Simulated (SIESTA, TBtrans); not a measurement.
# Transport through 9 layers of MgO(001) between ordered CoFe, Fe at both faces (100) leads (relaxed at zero bias, lead layers held), part 3 of 4

A study of how the conductance of 9 layers of MgO(001) between ordered CoFe, Fe at both faces (100) leads (relaxed at zero bias, lead layers held) changes with the level of theory. The current runs along the third cell vector; the first and last atoms are layers of the leads.

SIESTA 5.4.2 and TBtrans 5.4.2; PBE, numerical atomic orbitals (DZP), PseudoDojo norm-conserving files converted to PSML; other levels are named step by step (the session's first sound run).

So far. Step 3 (Bulk run of the lead): SIESTA lists orbital radii in bohr. The longest on the lead's atoms, 6.58 bohr, is 3.48 Å, so two such orbitals overlap up to 6.96 Å; the nearest atoms of layers two apart are 10.20 Å apart. The projectors of the pseudopotentials let the Hamiltonian reach a little farther than the overlap. Step 4 (The junction at zero bias, case PBE, DZP, periodic): This run is periodic; the leads' self-energies come in only at the next step.

### Step 5. Transmission at zero bias, case PBE, DZP, periodic

This step: PBE, numerical atomic orbitals (DZP), PseudoDojo norm-conserving files converted to PSML; Hamiltonian of the periodic cell between leads' self-energies (TBtrans 5.4.2).

With the Hamiltonian fixed, the transmission follows on an energy grid along the real axis; no further self-consistency is needed.

The input, TBT.fdf:

```
TS.Voltage 0 eV
TBT.HS DEV.TSHS
%block TBT.k
  18 0 0 0.0
  0 18 0 0.0
  0 0 1 0.0
%endblock TBT.k
%block TBT.Contour.line
  from -1.02 eV to 1.02 eV
  delta 0.04 eV
  method mid-rule
%endblock TBT.Contour.line
TBT.T.Bulk true
TBT.DOS.Gf true
TBT.T.Eig 0
TBT.Elecs.Eta 0.0001 eV
%include DEV.fdf
```

Run with:

```bash
$ OMP_NUM_THREADS=1 mpirun -n 4 tbtrans TBT.fdf > periodic.tbt0.out
```

Log:

```text
[set-up: chosen lines alone; mixer, timer, moment and ruler lines and repeats of a warning are left out throughout]
                           *  WELCOME TO TBtrans  *
reinit: Reading from file TBT.fdf
reinit: System Label: DEV
tbt: Number of transport k-points = 164
tbt: Electronic temperature (reference)             =  300.0000 K
tbt: No applied bias
tbt:           >> Electrodes <<
tbt: >> Left
tbt:   Chemical shift                               =    0.000000 eV
tbt:   Electronic temperature                       =  300.000000 K
tbt:   Electrode self-energy imaginary Eta          =  0.1000E-03 eV
tbt: >> Right
tbt:   Chemical shift                               =    0.000000 eV
tbt:   Electronic temperature                       =  300.000000 K
tbt:   Electrode self-energy imaginary Eta          =  0.1000E-03 eV
ts:              >> TBtrans contour <<
 Left principal cell is perfect!
 Right principal cell is perfect!
Region (23): [A]-device
  [ 7 -- 29 ]
  [ 1 -- 6 ]
  [ 30 -- 35 ]
  [ 26 -- 29 ]
Region (5): [TRI] device region
tbt: [memory] sum of electrode and sparse: 12.391 MB
tbt: Estimated file size of DEV.TBT_UP.nc: 16.731 MB
[...]
Currents (ensure entire Fermi function window):
Left -> Right, V [V] / I [A]:  0.00000     V /  0.00000     A
Left -> Right, V [V] / P [W]:  0.00000     V /  0.00000     W
[...]
tbt: Estimated file size of DEV.TBT_DN.nc: 16.731 MB
[...]
Currents (ensure entire Fermi function window):
Left -> Right, V [V] / I [A]:  0.00000     V /  0.00000     A
Left -> Right, V [V] / P [W]:  0.00000     V /  0.00000     W
```

Wall time 8.9 min (4 MPI ranks of Arm Neoverse V2, shared host); peak memory 0.32 GiB.

This step gave:

| Item | Value |
| --- | --- |
| transmission of spin up | 1.63e-6 |
| transmission of spin down | 7.31e-9 |
| open channels, spin up | 1.157 |
| open channels, spin down | 0.7736 |
| conductance | 8.31e-7 G₀ |
| conductance per area | 7.89e8 S/m² |

Each spin. Transmission against energy, zero at the Fermi level:

| energy (eV) | up | down |
| --- | --- | --- |
| -1.000 | 1.4e-8 | 3.3e-9 |
| -0.960 | 7.6e-9 | 3.2e-9 |
| -0.880 | 1.3e-6 | 2.3e-9 |
| -0.840 | 1.9e-6 | 2.1e-9 |
| -0.800 | 1.8e-6 | 1.8e-9 |
| -0.720 | 1.7e-6 | 1.1e-9 |
| -0.680 | 1.6e-6 | 9.5e-10 |
| -0.640 | 1.6e-6 | 6.9e-10 |
| -0.560 | 1.5e-6 | 5.0e-9 |
| -0.520 | 1.5e-6 | 2.8e-10 |
| -0.440 | 1.5e-6 | 1.9e-10 |
| -0.400 | 1.5e-6 | 1.4e-10 |
| -0.360 | 1.5e-6 | 1.1e-10 |
| -0.280 | 1.5e-6 | 3.9e-10 |
| -0.240 | 1.5e-6 | 8.0e-10 |
| -0.200 | 1.5e-6 | 3.3e-10 |
| -0.120 | 1.6e-6 | 7.3e-10 |
| -0.080 | 1.6e-6 | 3.5e-7 |
| -0.040 | 1.6e-6 | 2.1e-9 |
| 0.000 | 1.6e-6 | 7.3e-9 |
| 0.040 | 1.7e-6 | 3.4e-9 |
| 0.080 | 1.7e-6 | 1.7e-8 |
| 0.120 | 1.7e-6 | 1.8e-8 |
| 0.200 | 1.8e-6 | 1.8e-8 |
| 0.240 | 1.9e-6 | 2.1e-8 |
| 0.280 | 1.9e-6 | 2.3e-8 |
| 0.360 | 2.0e-6 | 2.6e-8 |
| 0.400 | 2.1e-6 | 2.7e-8 |
| 0.440 | 2.2e-6 | 3.6e-8 |
| 0.520 | 2.4e-6 | 3.3e-8 |
| 0.560 | 2.6e-6 | 3.6e-8 |
| 0.640 | 2.9e-6 | 7.2e-8 |
| 0.680 | 3.0e-6 | 8.7e-8 |
| 0.720 | 3.2e-6 | 9.2e-8 |
| 0.800 | 3.7e-6 | 1.5e-6 |
| 0.840 | 4.0e-6 | 7.4e-7 |
| 0.880 | 4.4e-6 | 5.9e-7 |
| 0.960 | 5.2e-6 | 1.1e-6 |
| 1.000 | 5.7e-6 | 1.3e-6 |

At the mean Fermi level; k in fractions of b1, b2. Transmission by k, spin up, the first 40 of 164 rows:

```csv
k1,k2,weight,t
-0.4444,0,0.006173,2.86e-10
-0.3889,0,0.006173,4.74e-12
-0.3333,0,0.006173,8.58e-11
-0.2778,0,0.006173,1.72e-11
-0.2222,0,0.006173,1.57e-10
-0.1667,0,0.006173,1.08e-7
-0.1111,0,0.006173,5.26e-6
-0.05556,0,0.006173,5.98e-5
0,0,0.003086,1.38e-4
0.5,0,0.003086,1.80e-19
-0.4444,0.05556,0.006173,1.15e-10
-0.3889,0.05556,0.006173,3.08e-11
-0.3333,0.05556,0.006173,2.43e-10
-0.2778,0.05556,0.006173,2.41e-12
-0.2222,0.05556,0.006173,5.95e-11
-0.1667,0.05556,0.006173,8.17e-8
-0.1111,0.05556,0.006173,2.60e-6
-0.05556,0.05556,0.006173,2.64e-5
0,0.05556,0.006173,5.98e-5
0.05556,0.05556,0.006173,2.64e-5
0.1111,0.05556,0.006173,2.60e-6
0.1667,0.05556,0.006173,8.17e-8
0.2222,0.05556,0.006173,5.95e-11
0.2778,0.05556,0.006173,2.41e-12
0.3333,0.05556,0.006173,2.43e-10
0.3889,0.05556,0.006173,3.08e-11
0.4444,0.05556,0.006173,1.15e-10
0.5,0.05556,0.006173,1.68e-10
-0.4444,0.1111,0.006173,4.76e-11
-0.3889,0.1111,0.006173,2.38e-11
-0.3333,0.1111,0.006173,2.70e-10
-0.2778,0.1111,0.006173,9.41e-13
-0.2222,0.1111,0.006173,1.80e-10
-0.1667,0.1111,0.006173,2.98e-8
-0.1111,0.1111,0.006173,4.38e-7
-0.05556,0.1111,0.006173,2.60e-6
0,0.1111,0.006173,5.26e-6
0.05556,0.1111,0.006173,2.60e-6
0.1111,0.1111,0.006173,4.38e-7
0.1667,0.1111,0.006173,2.98e-8
```

Mulliken DOS an atom, spin up over height of the atomic layer and energy from the Fermi level.

log10 of the mean of each cell in states/eV. Values, 12 rows by 14 columns:
```
-0.8 -0.8 -1.6 -2.5 -3.8 -4.0 -4.9 -4.0 -3.8 -2.5 -1.6 -0.8 -0.9 -0.8
-0.8 -0.8 -1.6 -2.5 -3.8 -4.1 -5.0 -4.1 -3.8 -2.5 -1.6 -0.8 -0.9 -0.9
-0.9 -0.8 -1.6 -2.5 -3.8 -4.1 -5.1 -4.1 -3.8 -2.5 -1.6 -0.8 -0.9 -0.9
-0.8 -0.8 -1.6 -2.5 -3.8 -4.2 -5.2 -4.2 -3.8 -2.5 -1.6 -0.8 -0.9 -0.9
-0.8 -0.8 -1.6 -2.5 -3.8 -4.2 -5.3 -4.2 -3.8 -2.5 -1.6 -0.8 -0.9 -0.8
-0.8 -0.8 -1.6 -2.5 -3.8 -4.2 -5.3 -4.2 -3.7 -2.5 -1.6 -0.8 -0.9 -0.8
-0.8 -0.8 -1.6 -2.5 -3.7 -4.3 -5.2 -4.3 -3.7 -2.5 -1.6 -0.8 -0.9 -0.8
-0.9 -0.7 -1.6 -2.5 -3.7 -4.3 -5.2 -4.3 -3.7 -2.5 -1.6 -0.8 -0.9 -0.8
-0.9 -0.8 -1.6 -2.5 -3.7 -4.3 -5.1 -4.3 -3.6 -2.5 -1.7 -0.8 -0.9 -0.8
-0.9 -0.8 -1.7 -2.6 -3.6 -4.3 -5.0 -4.3 -3.6 -2.6 -1.7 -0.8 -0.9 -0.8
-0.8 -0.8 -1.7 -2.6 -3.7 -4.4 -5.0 -4.4 -3.7 -2.6 -1.7 -0.8 -0.9 -0.8
-0.6 -0.7 -1.8 -2.8 -3.9 -4.9 -5.5 -5.0 -4.0 -2.8 -1.8 -0.7 -0.6 -0.6
```
Columns: height of the atomic layer (Å) from 9.30 to 35.3 (not evenly spaced); rows upwards: energy from the Fermi level (eV) from -1 to 1.

At the mean Fermi level; k in fractions of b1, b2. Transmission by k, spin down, the first 40 of 164 rows:

```csv
k1,k2,weight,t
-0.4444,0,0.006173,2.63e-10
-0.3889,0,0.006173,2.14e-9
-0.3333,0,0.006173,4.98e-10
-0.2778,0,0.006173,3.66e-15
-0.2222,0,0.006173,1.23e-14
-0.1667,0,0.006173,4.58e-9
-0.1111,0,0.006173,9.76e-8
-0.05556,0,0.006173,5.64e-8
0,0,0.003086,1.33e-12
0.5,0,0.003086,2.51e-11
-0.4444,0.05556,0.006173,1.86e-10
-0.3889,0.05556,0.006173,1.25e-9
-0.3333,0.05556,0.006173,1.19e-11
-0.2778,0.05556,0.006173,3.10e-16
-0.2222,0.05556,0.006173,4.63e-16
-0.1667,0.05556,0.006173,5.20e-9
-0.1111,0.05556,0.006173,1.30e-8
-0.05556,0.05556,0.006173,3.66e-11
0,0.05556,0.006173,5.64e-8
0.05556,0.05556,0.006173,3.66e-11
0.1111,0.05556,0.006173,1.30e-8
0.1667,0.05556,0.006173,5.20e-9
0.2222,0.05556,0.006173,4.63e-16
0.2778,0.05556,0.006173,3.10e-16
0.3333,0.05556,0.006173,1.19e-11
0.3889,0.05556,0.006173,1.25e-9
0.4444,0.05556,0.006173,1.86e-10
0.5,0.05556,0.006173,4.78e-11
-0.4444,0.1111,0.006173,1.49e-11
-0.3889,0.1111,0.006173,4.26e-11
-0.3333,0.1111,0.006173,2.54e-12
-0.2778,0.1111,0.006173,2.28e-16
-0.2222,0.1111,0.006173,2.69e-16
-0.1667,0.1111,0.006173,1.49e-9
-0.1111,0.1111,0.006173,2.83e-9
-0.05556,0.1111,0.006173,1.30e-8
0,0.1111,0.006173,9.76e-8
0.05556,0.1111,0.006173,1.30e-8
0.1111,0.1111,0.006173,2.83e-9
0.1667,0.1111,0.006173,1.49e-9
```

Mulliken DOS an atom, spin down over height of the atomic layer and energy from the Fermi level.

log10 of the mean of each cell in states/eV; the least values stand at a floor. Values, 12 rows by 14 columns:
```
 0.1  0.0 -1.7 -2.6 -4.1 -4.5 -4.9 -4.5 -4.1 -2.6 -1.7  0.0  0.1  0.2
 0.3  0.0 -1.5 -2.8 -4.2 -4.6 -4.9 -4.6 -4.3 -2.7 -1.6  0.0  0.2  0.2
 0.3  0.1 -1.6 -2.8 -4.5 -4.7 -4.9 -4.7 -4.6 -2.8 -1.6  0.1  0.3  0.3
 0.1  0.0 -1.6 -2.8 -4.3 -4.9 -4.9 -4.8 -4.4 -2.8 -1.7  0.0  0.1  0.3
-0.2  0.0 -1.7 -2.9 -4.4 -4.9 -4.9 -4.9 -4.4 -2.9 -1.7  0.0 -0.2  0.2
-0.6 -0.1 -1.8 -3.0 -4.3 -4.9 -4.9 -4.9 -4.3 -3.0 -1.9 -0.2 -0.6 -0.1
-0.6  0.5 -1.2 -2.5 -3.8 -4.9 -4.9 -4.9 -4.1 -3.3 -1.9 -0.2 -0.9 -0.5
-1.4 -0.7 -2.4 -4.0 -4.6 -4.9 -4.9 -4.9 -4.5 -3.6 -2.1 -0.5 -1.2 -1.1
-1.7 -0.9 -2.5 -4.1 -4.6 -4.9 -4.9 -4.9 -4.9 -4.7 -3.0 -1.1 -1.8 -1.4
-1.0 -0.3 -1.8 -4.5 -3.7 -4.9 -4.9 -4.9 -4.5 -4.3 -2.4 -1.2 -1.5 -1.2
-0.7 -0.9 -2.1 -4.0 -4.2 -4.9 -4.9 -4.9 -4.2 -3.9 -2.0 -0.9 -0.7 -0.9
-0.3 -0.7 -1.8 -3.7 -3.9 -4.9 -4.9 -4.9 -3.9 -3.6 -1.8 -0.7 -0.3 -0.9
```
Columns: height of the atomic layer (Å) from 9.30 to 35.3 (not evenly spaced); rows upwards: energy from the Fermi level (eV) from -1 to 1.

Each spin. Open channels of the lead against energy, zero at the Fermi level:

```
energy (eV)     up   down
     -1.000   1.20  0.986
     -0.960   1.09  0.937
     -0.880  0.947  0.838
     -0.840  0.904  0.838
     -0.800  0.928  0.875
     -0.720  0.941  0.567
     -0.680  0.941  0.320
     -0.640  0.966  0.283
     -0.560  0.978  0.185
     -0.520  0.978  0.173
     -0.440   1.00  0.160
     -0.400   1.03  0.222
     -0.360   1.07  0.213
     -0.280   1.11  0.213
     -0.240   1.11  0.299
     -0.200   1.07  0.336
     -0.120   1.14  0.447
     -0.080   1.16  0.570
     -0.040   1.13  0.595
      0.000   1.16  0.774
      0.040   1.16  0.866
      0.080   1.16   1.09
      0.120   1.17   1.34
      0.200   1.14   1.83
      0.240   1.19   2.01
      0.280   1.19   2.08
      0.360   1.19   2.34
      0.400   1.24   2.44
      0.440   1.24   2.45
      0.520   1.22   2.43
      0.560   1.19   2.46
      0.640   1.24   2.31
      0.680   1.23   2.22
      0.720   1.23   2.22
      0.800   1.23   2.32
      0.840   1.23   2.06
      0.880   1.21   2.00
      0.960   1.23   1.73
      1.000   1.23   1.66
```

Each spin; device region. Table of density of states by energy, zero at the Fermi level; read off at these points; values in states/eV:

| energy (eV) | up | down |
| --- | --- | --- |
| -1.000 | 1.58 | 1.71 |
| -0.920 | 1.15 | 1.55 |
| -0.880 | 1.02 | 1.28 |
| -0.800 | 0.827 | 1.04 |
| -0.720 | 0.845 | 0.511 |
| -0.640 | 0.855 | 0.338 |
| -0.600 | 0.859 | 0.236 |
| -0.520 | 0.840 | 0.166 |
| -0.440 | 0.839 | 0.186 |
| -0.400 | 0.882 | 0.246 |
| -0.360 | 0.811 | 0.655 |
| -0.320 | 1.08 | 0.268 |
| -0.240 | 0.817 | 1.31 |
| -0.160 | 0.965 | 1.45 |
| -0.120 | 0.888 | 1.65 |
| -0.040 | 0.888 | 1.70 |
| 0.000 | 0.907 | 2.63 |
| 0.040 | 0.906 | 1.55 |
| 0.080 | 0.917 | 2.99 |
| 0.120 | 0.866 | 2.70 |
| 0.160 | 0.852 | 4.24 |
| 0.240 | 0.880 | 4.84 |
| 0.320 | 0.858 | 4.89 |
| 0.360 | 0.883 | 5.89 |
| 0.440 | 0.874 | 6.44 |
| 0.520 | 0.834 | 7.54 |
| 0.600 | 0.862 | 11.2 |
| 0.640 | 0.856 | 6.88 |
| 0.720 | 0.829 | 8.15 |
| 0.800 | 0.831 | 8.03 |
| 0.880 | 0.827 | 7.35 |
| 0.920 | 0.835 | 6.43 |
| 1.000 | 0.852 | 5.65 |

The conductance is 8.3e-7 G0. By hand: With G0 = 2e²/h = 77.48 µS, G = 8.3e-7 × 77.48 µS = 6.4e-5 µS, a resistance of 15.5 GΩ a cell. Per area that is a resistance of 1268 Ω µm². The largest transmission for spin up lies at normal incidence, 1.4e-4. The largest transmission for spin down lies at k = (-0.39, 0.28), 1.9e-7.

### Step 6. The junction at zero bias, case basis SZP

This step: PBE, numerical atomic orbitals (SZP), PseudoDojo norm-conserving files converted to PSML; periodic run of the junction (SIESTA 5.4.2).

Changed here: basis SZP. A smaller basis is cheaper as a rule and a larger one more complete; the conductance shows what that is worth. The electrode was run again at this level first.

The input, DEV.fdf:

```
SystemLabel DEV
NumberOfAtoms 35
NumberOfSpecies 4
%block ChemicalSpeciesLabel
  1 27 Co
  2 26 Fe
  3 8 O
  4 12 Mg
%endblock ChemicalSpeciesLabel
LatticeConstant 1.0 Ang
%block LatticeVectors
  2.857000 0.000000 0.000000
  0.000000 2.857000 0.000000
  0.000000 0.000000 44.596000
%endblock LatticeVectors
AtomicCoordinatesFormat Ang
%block AtomicCoordinatesAndAtomicSpecies
  0.000000 0.000000 0.714250 1
  1.428500 1.428500 2.142750 2
  0.000000 0.000000 3.571250 1
  1.428500 1.428500 4.999750 2
  0.000000 0.000000 6.428250 1
  1.428500 1.428500 7.856750 2
  -0.000000 0.000000 9.296666 1
  1.428500 1.428500 10.634233 2
  1.428500 1.428500 12.890039 3
  0.000000 0.000000 12.840885 4
  0.000000 -0.000000 15.046971 3
  1.428500 1.428500 15.058088 4
  1.428500 1.428500 17.220916 3
  0.000000 0.000000 17.211613 4
  0.000000 0.000000 19.401470 3
  1.428500 1.428500 19.398899 4
  1.428500 1.428500 21.589631 3
  -0.000000 0.000000 21.591661 4
  0.000000 -0.000000 23.768439 3
  1.428500 1.428500 23.772095 4
  1.428500 1.428500 25.939609 3
  -0.000000 0.000000 25.934261 4
  0.000000 0.000000 28.117164 3
  1.428500 1.428500 28.107952 4
  1.428500 1.428500 30.278400 3
  -0.000000 0.000000 30.322098 4
  1.428500 1.428500 32.536946 2
  0.000000 0.000000 33.876070 1
  1.428500 1.428500 35.320815 2
  0.000000 0.000000 36.739250 1
  1.428500 1.428500 38.167750 2
  0.000000 0.000000 39.596250 1
  1.428500 1.428500 41.024750 2
  0.000000 0.000000 42.453250 1
  1.428500 1.428500 43.881750 2
%endblock AtomicCoordinatesAndAtomicSpecies
%block DM.InitSpin
  1 1.80
  2 2.60
  3 1.80
  4 2.60
  5 1.80
  6 2.60
  7 1.80
  8 2.60
  27 2.60
  28 1.80
  29 2.60
  30 1.80
  31 2.60
  32 1.80
  33 2.60
  34 1.80
  35 2.60
%endblock DM.InitSpin
XC.Functional GGA
XC.Authors PBE
PAO.BasisSize SZP
PAO.EnergyShift 0.01 Ry
PAO.SplitNorm 0.15
Mesh.Cutoff 300 Ry
ElectronicTemperature 300 K
Spin polarized
MaxSCFIterations 200
SCF.MustConverge true
SCF.DM.Tolerance 0.0001
SCF.H.Tolerance 0.001 eV
SCF.Mixer.Method Pulay
SCF.Mixer.Weight 0.05
SCF.Mixer.History 10
WriteMullikenPop 1
%block kgrid.MonkhorstPack
  10 0 0 0.0
  0 10 0 0.0
  0 0 2 0.0
%endblock kgrid.MonkhorstPack
%block TS.Elecs
  Left
  Right
%endblock TS.Elecs
%block TS.Elec.Left
  HS ELEC.TSHS
  DM-init bulk
  chemical-potential Left
  semi-inf-direction -A3
  electrode-position 1
  bulk true
  Eta 0.0001 eV
  Out-of-core false
  tbt.Out-of-core false
%endblock TS.Elec.Left
%block TS.Elec.Right
  HS ELEC.TSHS
  DM-init bulk
  chemical-potential Right
  semi-inf-direction +A3
  electrode-position end -1
  bulk true
  Eta 0.0001 eV
  Out-of-core false
  tbt.Out-of-core false
%endblock TS.Elec.Right
%block TS.ChemPots
  Left
  Right
%endblock TS.ChemPots
%block TS.ChemPot.Left
  mu V/2
  contour.eq
    begin
      C-Left
      T-Left
    end
%endblock TS.ChemPot.Left
%block TS.Contour.C-Left
  part circle
  from -120.0 eV + V/2 to -10 kT + V/2
  points 40
  method g-legendre
%endblock TS.Contour.C-Left
%block TS.Contour.T-Left
  part tail
  from prev to inf
  points 10
  method g-fermi
%endblock TS.Contour.T-Left
%block TS.ChemPot.Right
  mu -V/2
  contour.eq
    begin
      C-Right
      T-Right
    end
%endblock TS.ChemPot.Right
%block TS.Contour.C-Right
  part circle
  from -120.0 eV - V/2 to -10 kT - V/2
  points 40
  method g-legendre
%endblock TS.Contour.C-Right
%block TS.Contour.T-Right
  part tail
  from prev to inf
  points 10
  method g-fermi
%endblock TS.Contour.T-Right
TS.Elecs.Neglect.Principal true
TS.Contours.Eq.Pole 2.5 eV
%block TS.Contours.nEq
  neq
%endblock TS.Contours.nEq
%block TS.Contour.nEq.neq
  part line
  from -|V|/2 - 5 kT to |V|/2 + 5 kT
  delta 0.02 eV
  method mid-rule
%endblock TS.Contour.nEq.neq
Diag.ParallelOverK true
SaveElectrostaticPotential true
DM.UseSaveDM true
SolutionMethod diagon
TS.HS.Save true
```

Run with:

```bash
$ OMP_NUM_THREADS=1 mpirun -n 4 siesta DEV.fdf > szp.scf0.out
```

Log:

```text
[...]
initatomlists: Number of atoms, orbitals, and projectors:     35   374   495
siesta: k-grid: Number of k-points = 116
Attempting to read DM from file... Failed...
InitMesh: MESH = 30 x 30 x 480 = 432000
[...]
iscf     Eharris(eV)        E_KS(eV)     FreeEng(eV)     dDmax    Ef(eV) dHmax(eV)
[...]
scf:   39   -82589.598620   -82589.598618   -82589.624786  0.000021 -3.257370  0.001973
   scf:   40   -82589.598622   -82589.598620   -82589.624787  0.000067 -3.257319  0.001101
   scf:   41   -82589.598611   -82589.598616   -82589.624787  0.000105 -3.257282  0.001796
   scf:   42   -82589.598602   -82589.598609   -82589.624788  0.000035 -3.257340  0.000599
[...]
SCF Convergence by DM+H criterion
max |DM_out - DM_in|         :     0.0000352667
max |H_out - H_in|      (eV) :     0.0005991801
SCF cycle converged after 42 iterations
siesta:         Total =  -82589.598609
siesta:         Fermi =      -3.257340
Job completed
```

Elapsed: 8.9 min, on 4 MPI ranks; peak memory 1.2 GiB.

This step gave:

```
free energy  : -82589.6248 eV
Fermi energy : -3.257 eV
orbitals     : 374
```

Mulliken moment by element, in μB:

```
element  atoms   mean  spread (r.m.s.)  least  largest
     Co      8   1.77             0.00   1.77     1.78
     Fe      9   2.97             0.05   2.92     3.07
      O      9   0.01             0.02   0.00     0.04
     Mg      9  -0.01             0.03  -0.07     0.01
```

The atoms farthest from the mean of their element:

| atom | x, y, z (Å) | Mulliken moment (μB) |
| --- | --- | --- |
| Fe27 | 1.43, 1.43, 32.54 | 3.07 |
| Fe8 | 1.43, 1.43, 10.63 | 3.07 |
| Mg10 | 0.00, 0.00, 12.84 | -0.07 |
| Mg26 | 0.00, 0.00, 30.32 | -0.07 |
| Fe29 | 1.43, 1.43, 35.32 | 2.92 |
| Fe6 | 1.43, 1.43, 7.86 | 2.93 |
| O9 | 1.43, 1.43, 12.89 | 0.04 |
| O25 | 1.43, 1.43, 30.28 | 0.04 |

The largest force on an atom between the electrode layers is 0.57 eV/Å.

(Part 3 of 4 ends here.)

[Logs are printed without paths, hosts, clocks, repeated set-up lines and the standing remarks that a program may print on its own settings, such as how far it seeks lower states.]

[Hosts, paths, dates, database ids (printed as entryN), source tags and the programs' standing remarks are cut or masked in the printed files.]

[The hand estimate by Mott's formula is printed only where it lies within 25 % of the full integral.]
